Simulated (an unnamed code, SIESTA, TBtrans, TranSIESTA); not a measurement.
## Green-function transport: 2 layers of MgO(001) between Pt(100) leads (relaxed at zero bias, lead layers held)

Which level of theory is enough for the transmission of 2 layers of MgO(001) between Pt(100) leads (relaxed at zero bias, lead layers held)? The current runs along the third cell vector; the first and last atoms are layers of the leads.

Method: PBE, numerical atomic orbitals (DZP), PseudoDojo norm-conserving files converted to PSML; other levels are named step by step, in the first sound run; inputs show where later runs differ, in SIESTA 5.4.2, the unnamed code, TranSIESTA 5.4.2 and TBtrans 5.4.2.

Report form: the programs' logs are mostly left out.

## Step 1: Set-up

The cell holds 16 atoms: 12 Pt, 2 O and 2 Mg. Cell: a = 2.807 Å, b = 2.807 Å, c = 28.115 Å, α = 90.0°, β = 90.0°, γ = 90.0°. Regions: left electrode layer, 4 atoms (4 Pt); scattering region, 8 atoms (4 Pt, 2 O and 2 Mg); right electrode layer, 4 atoms (4 Pt). The structure's axis is c.

As a file:

```cif
data_structure
_symmetry_space_group_name_H-M 'P 1'
_symmetry_Int_Tables_number 1
_cell_length_a 2.8072
_cell_length_b 2.8072
_cell_length_c 28.1150
_cell_angle_alpha 90.000
_cell_angle_beta 90.000
_cell_angle_gamma 90.000
_cell_volume 221.56
loop_
_atom_site_label
_atom_site_type_symbol
_atom_site_fract_x
_atom_site_fract_y
_atom_site_fract_z
_atom_site_occupancy
Pt1 Pt 0.00000 0.00000 0.03530 1
Pt2 Pt 0.50000 0.50000 0.10590 1
Pt3 Pt 0.00000 0.00000 0.17651 1
Pt4 Pt 0.50000 0.50000 0.24711 1
Pt5 Pt 0.00000 0.00000 0.31771 1
Pt6 Pt 0.50000 0.50000 0.38832 1
O7 O 0.50000 0.50000 0.46123 1
Mg8 Mg 0.00000 0.00000 0.46123 1
O9 O 0.00000 0.00000 0.53877 1
Mg10 Mg 0.50000 0.50000 0.53877 1
Pt11 Pt 0.00000 0.00000 0.61168 1
Pt12 Pt 0.50000 0.50000 0.68229 1
Pt13 Pt 0.00000 0.00000 0.75289 1
Pt14 Pt 0.50000 0.50000 0.82349 1
Pt15 Pt 0.00000 0.00000 0.89410 1
Pt16 Pt 0.50000 0.50000 0.96470 1
```

## Step 2: Relaxing the channel

Contact distances set the coupling to the leads, so they are relaxed before any transport step; the lead layers are held so that they stay copies of the electrode cell.

The input, RELAX.fdf:

```
SystemLabel RELAX
NumberOfAtoms 16
NumberOfSpecies 3
%block ChemicalSpeciesLabel
  1 78 Pt
  2 8 O
  3 12 Mg
%endblock ChemicalSpeciesLabel
LatticeConstant 1.0 Ang
%block LatticeVectors
  2.807214 0.000000 0.000000
  0.000000 2.807214 0.000000
  0.000000 0.000000 28.115000
%endblock LatticeVectors
AtomicCoordinatesFormat Ang
%block AtomicCoordinatesAndAtomicSpecies
  0.000000 0.000000 0.992500 1
  1.403607 1.403607 2.977500 1
  0.000000 0.000000 4.962500 1
  1.403607 1.403607 6.947500 1
  0.000000 0.000000 8.932500 1
  1.403607 1.403607 10.917500 1
  1.403607 1.403607 12.967500 2
  0.000000 0.000000 12.967500 3
  0.000000 0.000000 15.147500 2
  1.403607 1.403607 15.147500 3
  0.000000 0.000000 17.197500 1
  1.403607 1.403607 19.182500 1
  0.000000 0.000000 21.167500 1
  1.403607 1.403607 23.152500 1
  0.000000 0.000000 25.137500 1
  1.403607 1.403607 27.122500 1
%endblock AtomicCoordinatesAndAtomicSpecies
XC.Functional GGA
XC.Authors PBE
PAO.BasisSize DZP
PAO.EnergyShift 0.01 Ry
PAO.SplitNorm 0.15
Mesh.Cutoff 300 Ry
ElectronicTemperature 800 K
Spin non-polarized
MaxSCFIterations 100
SCF.MustConverge false
SCF.DM.Tolerance 0.0002
SCF.H.Tolerance 0.002 eV
SCF.Mixer.Method Pulay
SCF.Mixer.Weight 0.05
SCF.Mixer.History 10
WriteMullikenPop 1
%block kgrid.MonkhorstPack
  10 0 0 0.0
  0 10 0 0.0
  0 0 2 0.0
%endblock kgrid.MonkhorstPack
Diag.ParallelOverK true
MD.TypeOfRun Broyden
MD.Steps 40
MD.MaxForceTol 0.05 eV/Ang
MD.MaxDispl 0.15 Ang
Geometry.Must.Converge false
WriteForces true
WriteMDXmol true
%block Geometry.Constraints
  atom [1 -- 4]
  atom [13 -- 16]
%endblock Geometry.Constraints
```

Run with:

```sh
$ OMP_NUM_THREADS=1 mpirun -n 4 siesta RELAX.fdf > relax.out
```

The steps of the relaxation:

| step | energy less that of the first step (eV) |
| --- | --- |
| 1 | 0.0000 |
| 2 | -0.6235 |
| 3 | -0.7370 |
| 4 | -0.7744 |
| 5 | -0.8046 |
| 6 | -0.8058 |
| 7 | -0.8129 |

The atoms that moved most (Å):

| atom | dx | dy | dz | length |
| --- | --- | --- | --- | --- |
| Pt6 | 0.000 | 0.000 | -0.170 | 0.170 |
| Pt11 | 0.000 | 0.000 | 0.170 | 0.170 |
| Pt5 | 0.000 | 0.000 | -0.107 | 0.107 |
| Pt12 | 0.000 | 0.000 | 0.107 | 0.107 |
| O7 | 0.000 | 0.000 | 0.098 | 0.098 |
| O9 | 0.000 | 0.000 | -0.098 | 0.098 |
| Mg8 | 0.000 | 0.000 | -0.043 | 0.043 |
| Mg10 | 0.000 | 0.000 | 0.043 | 0.043 |

This step gave:

```
free energy                            : -46763.8562 eV
Fermi energy                           : -2.439 eV
orbitals                               : 272
largest force component on a free atom : 0.03323 eV/Å
geometry steps                         : 8
```

The path lists 7 of the run's 8 geometries; the energy of the last one is missing from the table. From the first geometry to the last the energy changes by -0.813 eV.

## Step 3: The same cell by plane waves

This step: PBE, plane waves with PAW; transmission by layers (unnamed code).

Plane waves have no basis tied to the atoms, so this run checks the orbital bases from outside. It uses PAW potentials and a periodic cell whose end atoms stand for the leads. Level: PBE, plane waves with PAW; transmission by layers.

The input, input.yaml:

```yaml
crystal:
  lattice:
    - [2.8072139213, 0.0, 0.0]
    - [0.0, 2.8072139213, 0.0]
    - [0.0, 0.0, 28.115]
  atoms:
    - { symbol: Pt, position: [0.0, 0.0, 0.0353014405] }
    - { symbol: Pt, position: [0.5000000142, 0.5000000142, 0.1059043216] }
    - { symbol: Pt, position: [0.0, 0.0, 0.1765072026] }
    - { symbol: Pt, position: [0.5000000142, 0.5000000142, 0.2471100836] }
    - { symbol: Pt, position: [-1.9e-09, -8.0e-10, 0.3139064739] }
    - { symbol: Pt, position: [0.500000011, 0.5000000108, 0.3822536885] }
    - { symbol: O, position: [0.5000000125, 0.5000000155, 0.4647310986] }
    - { symbol: Mg, position: [-8.5e-09, 3.0e-09, 0.4596881887] }
    - { symbol: O, position: [3.0e-09, 1.02e-08, 0.5352692512] }
    - { symbol: Mg, position: [0.5000000212, 0.5000000181, 0.5403113112] }
    - { symbol: Pt, position: [3.4e-09, -2.0e-10, 0.6177460404] }
    - { symbol: Pt, position: [0.500000007, 0.5000000085, 0.6860934726] }
    - { symbol: Pt, position: [0.0, 0.0, 0.7528899166] }
    - { symbol: Pt, position: [0.5000000142, 0.5000000142, 0.8234927976] }
    - { symbol: Pt, position: [0.0, 0.0, 0.8940956786] }
    - { symbol: Pt, position: [0.5000000142, 0.5000000142, 0.9646985597] }
kpoints:
  mp_grid: { grid: [10, 10, 1] }
hamiltonian:
  xc: pbe
scf:
  occupations: { method: fermi_dirac, width: 0.05 }
output:
  transmission: { leads: [[0, 2]], e_range: [-1.0, 1.0], de: 0.04, kmesh: [18, 18] }
  write_potential: true
  write_density: true
  volumetric_format: npy
```

Run with:

```sh
$ dft run input.yaml --threads 4 --pin off --max-ram 14336MiB --backend cpu --events-out ev --progress --plain --runs-dir out
```

Run time: 1.8 min. Hardware: 4 threads; peak memory 1.2 GiB; 5.5 min of CPU time.

Numbers from this step:

- free energy: -155261.8920 eV
- transmission at the Fermi level: 0.06987

One spin. Transmission against energy, zero at the Fermi level:

energy (eV), transmission and a bar from the least value:
```
   -1.000     0.0514 #############
   -0.920     0.0663 #####################
   -0.880     0.0469 ###########
   -0.800     0.0342 ####
   -0.760     0.0469 ###########
   -0.720     0.0292 #
   -0.640     0.0267 
   -0.600     0.0283 #
   -0.520     0.0501 ############
   -0.440     0.0385 ######
   -0.360     0.0391 #######
   -0.320     0.0476 ###########
   -0.280     0.0483 ############
   -0.240     0.0399 #######
   -0.160     0.0431 #########
   -0.120     0.0469 ###########
   -0.040     0.0607 ##################
    0.000     0.0699 #######################
    0.040     0.0682 ######################
    0.120     0.0593 #################
    0.160     0.0607 ##################
    0.240     0.0639 ####################
    0.320     0.0687 ######################
    0.360     0.0707 #######################
    0.440     0.0736 #########################
    0.520     0.0761 ##########################
    0.600     0.0782 ###########################
    0.640     0.0791 ############################
    0.720     0.0807 #############################
    0.800     0.0817 #############################
    0.880     0.0825 ##############################
    0.920     0.0829 ##############################
    1.000     0.0824 ##############################
```

One spin. Open channels of the lead against energy, zero at the Fermi level:

| energy (eV) | open channels of the lead |
| --- | --- |
| -1.000 | 2.04 |
| -0.960 | 2.11 |
| -0.880 | 1.95 |
| -0.840 | 1.86 |
| -0.800 | 1.86 |
| -0.720 | 1.86 |
| -0.680 | 1.83 |
| -0.640 | 1.96 |
| -0.560 | 2.10 |
| -0.520 | 2.19 |
| -0.440 | 2.30 |
| -0.400 | 2.23 |
| -0.360 | 2.16 |
| -0.280 | 2.35 |
| -0.240 | 2.44 |
| -0.200 | 2.51 |
| -0.120 | 2.36 |
| -0.080 | 2.31 |
| -0.040 | 2.35 |
| 0.000 | 2.15 |
| 0.040 | 2.08 |
| 0.080 | 1.90 |
| 0.120 | 1.66 |
| 0.200 | 1.35 |
| 0.240 | 1.23 |
| 0.280 | 1.14 |
| 0.360 | 1.10 |
| 0.400 | 1.10 |
| 0.440 | 0.892 |
| 0.520 | 0.781 |
| 0.560 | 0.781 |
| 0.640 | 0.781 |
| 0.680 | 0.781 |
| 0.720 | 0.830 |
| 0.800 | 0.855 |
| 0.840 | 0.880 |
| 0.880 | 0.904 |
| 0.960 | 1.00 |
| 1.000 | 0.917 |

The transmission at the Fermi level is 0.0699.

## Step 4: Bulk run of the lead

This step: PBE, numerical atomic orbitals (DZP), PseudoDojo norm-conserving files converted to PSML; periodic bulk run (SIESTA 5.4.2).

System of this step: principal layer of the lead. The cell holds 4 atoms: 4 Pt. Cell: a = 2.807 Å, b = 2.807 Å, c = 7.940 Å, α = 90.0°, β = 90.0°, γ = 90.0°. The structure's axis is c.

The half-infinite leads enter through self-energies, which come from the Hamiltonian of one bulk principal layer. This run also gives the lead's Fermi level, to which the junction is matched.

The input, ELEC.fdf:

```
SystemLabel ELEC
NumberOfAtoms 4
NumberOfSpecies 3
%block ChemicalSpeciesLabel
  1 78 Pt
  2 8 O
  3 12 Mg
%endblock ChemicalSpeciesLabel
LatticeConstant 1.0 Ang
%block LatticeVectors
  2.807214 0.000000 0.000000
  0.000000 2.807214 0.000000
  0.000000 0.000000 7.940000
%endblock LatticeVectors
AtomicCoordinatesFormat Ang
%block AtomicCoordinatesAndAtomicSpecies
  0.000000 0.000000 0.992500 1
  1.403607 1.403607 2.977500 1
  0.000000 0.000000 4.962500 1
  1.403607 1.403607 6.947500 1
%endblock AtomicCoordinatesAndAtomicSpecies
XC.Functional GGA
XC.Authors PBE
PAO.BasisSize DZP
PAO.EnergyShift 0.01 Ry
PAO.SplitNorm 0.15
Mesh.Cutoff 300 Ry
ElectronicTemperature 300 K
Spin non-polarized
MaxSCFIterations 200
SCF.MustConverge true
SCF.DM.Tolerance 0.0001
SCF.H.Tolerance 0.001 eV
SCF.Mixer.Method Pulay
SCF.Mixer.Weight 0.05
SCF.Mixer.History 10
WriteMullikenPop 1
%block kgrid.MonkhorstPack
  10 0 0 0.0
  0 10 0 0.0
  0 0 12 0.0
%endblock kgrid.MonkhorstPack
Diag.ParallelOverK true
TS.HS.Save true
TS.DE.Save true
```

Run with:

```sh
$ OMP_NUM_THREADS=1 mpirun -n 4 siesta ELEC.fdf > dzp.lead.out
```

This step gave:

```
free energy                                    : -14209.9381 eV
Fermi energy                                   : -2.057 eV
orbitals                                       : 76
largest coupling past the next principal layer : 0 eV
```

SIESTA lists orbital radii in bohr. The longest on the lead's atoms, 6.39 bohr, is 3.38 Å, so two such orbitals overlap up to 6.77 Å; the nearest atoms of layers two apart are 10.12 Å apart. The projectors of the pseudopotentials let the Hamiltonian reach a little farther than the overlap.

The open system couples each principal layer to its neighbours alone. The stored Hamiltonian has no element past the next layer.

## Step 5: Self-consistent junction, 0 V, case PBE, DZP

This step: PBE, numerical atomic orbitals (DZP), PseudoDojo norm-conserving files converted to PSML; open system by non-equilibrium Green functions (TranSIESTA 5.4.2).

System of this step: 2 layers of MgO(001) between Pt(100) leads as built, then relaxed. The cell holds 16 atoms: 12 Pt, 2 O and 2 Mg. Cell: a = 2.807 Å, b = 2.807 Å, c = 28.115 Å, α = 90.0°, β = 90.0°, γ = 90.0°. Regions: left electrode layer, 4 atoms (4 Pt); scattering region, 8 atoms (4 Pt, 2 O and 2 Mg); right electrode layer, 4 atoms (4 Pt). The structure's axis is c.

The scattering region is made self-consistent with the leads attached; the density comes from a contour in the complex plane, and the charge is free to flow in or out.

The input, DEV.fdf:

```
SystemLabel DEV
NumberOfAtoms 16
NumberOfSpecies 3
%block ChemicalSpeciesLabel
  1 78 Pt
  2 8 O
  3 12 Mg
%endblock ChemicalSpeciesLabel
LatticeConstant 1.0 Ang
%block LatticeVectors
  2.807214 0.000000 0.000000
  0.000000 2.807214 0.000000
  0.000000 0.000000 28.115000
%endblock LatticeVectors
AtomicCoordinatesFormat Ang
%block AtomicCoordinatesAndAtomicSpecies
  0.000000 0.000000 0.992500 1
  1.403607 1.403607 2.977500 1
  0.000000 0.000000 4.962500 1
  1.403607 1.403607 6.947500 1
  -0.000000 -0.000000 8.825481 1
  1.403607 1.403607 10.747062 1
  1.403607 1.403607 13.065915 2
  -0.000000 0.000000 12.924133 3
  0.000000 0.000000 15.049095 2
  1.403607 1.403607 15.190853 3
  0.000000 -0.000000 17.367930 1
  1.403607 1.403607 19.289518 1
  0.000000 0.000000 21.167500 1
  1.403607 1.403607 23.152500 1
  0.000000 0.000000 25.137500 1
  1.403607 1.403607 27.122500 1
%endblock AtomicCoordinatesAndAtomicSpecies
XC.Functional GGA
XC.Authors PBE
PAO.BasisSize DZP
PAO.EnergyShift 0.01 Ry
PAO.SplitNorm 0.15
Mesh.Cutoff 300 Ry
ElectronicTemperature 300 K
Spin non-polarized
MaxSCFIterations 200
SCF.MustConverge true
SCF.DM.Tolerance 0.002
SCF.H.Tolerance 0.03 eV
TS.SCF.DM.Tolerance 0.0001
TS.SCF.H.Tolerance 2.205e-04 Ry
SCF.Mixer.Method Pulay
SCF.Mixer.Weight 0.05
SCF.Mixer.History 10
WriteMullikenPop 1
%block kgrid.MonkhorstPack
  10 0 0 0.0
  0 10 0 0.0
  0 0 2 0.0
%endblock kgrid.MonkhorstPack
%block TS.Elecs
  Left
  Right
%endblock TS.Elecs
%block TS.Elec.Left
  HS ELEC.TSHS
  DM-init bulk
  chemical-potential Left
  semi-inf-direction -A3
  electrode-position 1
  bulk true
  Eta 0.0001 eV
  Out-of-core true
  tbt.Out-of-core false
%endblock TS.Elec.Left
%block TS.Elec.Right
  HS ELEC.TSHS
  DM-init bulk
  chemical-potential Right
  semi-inf-direction +A3
  electrode-position end -1
  bulk true
  Eta 0.0001 eV
  Out-of-core true
  tbt.Out-of-core false
%endblock TS.Elec.Right
%block TS.ChemPots
  Left
  Right
%endblock TS.ChemPots
%block TS.ChemPot.Left
  mu V/2
  contour.eq
    begin
      C-Left
      T-Left
    end
%endblock TS.ChemPot.Left
%block TS.Contour.C-Left
  part circle
  from -120.0 eV + V/2 to -10 kT + V/2
  points 40
  method g-legendre
%endblock TS.Contour.C-Left
%block TS.Contour.T-Left
  part tail
  from prev to inf
  points 10
  method g-fermi
%endblock TS.Contour.T-Left
%block TS.ChemPot.Right
  mu -V/2
  contour.eq
    begin
      C-Right
      T-Right
    end
%endblock TS.ChemPot.Right
%block TS.Contour.C-Right
  part circle
  from -120.0 eV - V/2 to -10 kT - V/2
  points 40
  method g-legendre
%endblock TS.Contour.C-Right
%block TS.Contour.T-Right
  part tail
  from prev to inf
  points 10
  method g-fermi
%endblock TS.Contour.T-Right
TS.Elecs.Neglect.Principal true
TS.Contours.Eq.Pole 2.5 eV
%block TS.Contours.nEq
  neq
%endblock TS.Contours.nEq
%block TS.Contour.nEq.neq
  part line
  from -|V|/2 - 5 kT to |V|/2 + 5 kT
  delta 0.02 eV
  method mid-rule
%endblock TS.Contour.nEq.neq
Diag.ParallelOverK true
SaveElectrostaticPotential true
DM.UseSaveDM true
SolutionMethod transiesta
TS.Voltage 0 eV
TS.SCF.dQ.Converge false
TS.Contours.nEq.Eta 0.005 eV
```

Run with:

```sh
$ OMP_NUM_THREADS=1 mpirun -n 4 siesta DEV.fdf > dzp.scf0.out
```

Numbers from this step:

- orbitals: 272
- excess charge of the open region: 0.0218 e

The open region is not held to a fixed charge; it ends 0.022 electron over neutrality, which is small.

[end of part 1 of 3]

[Logs are printed without paths, hosts, clocks, repeated set-up lines and the standing remarks that a program may print on its own settings, such as how far it seeks lower states.]

[Hosts, paths, dates, database ids (printed as entryN), source tags and the programs' standing remarks are cut or masked in the printed files.]
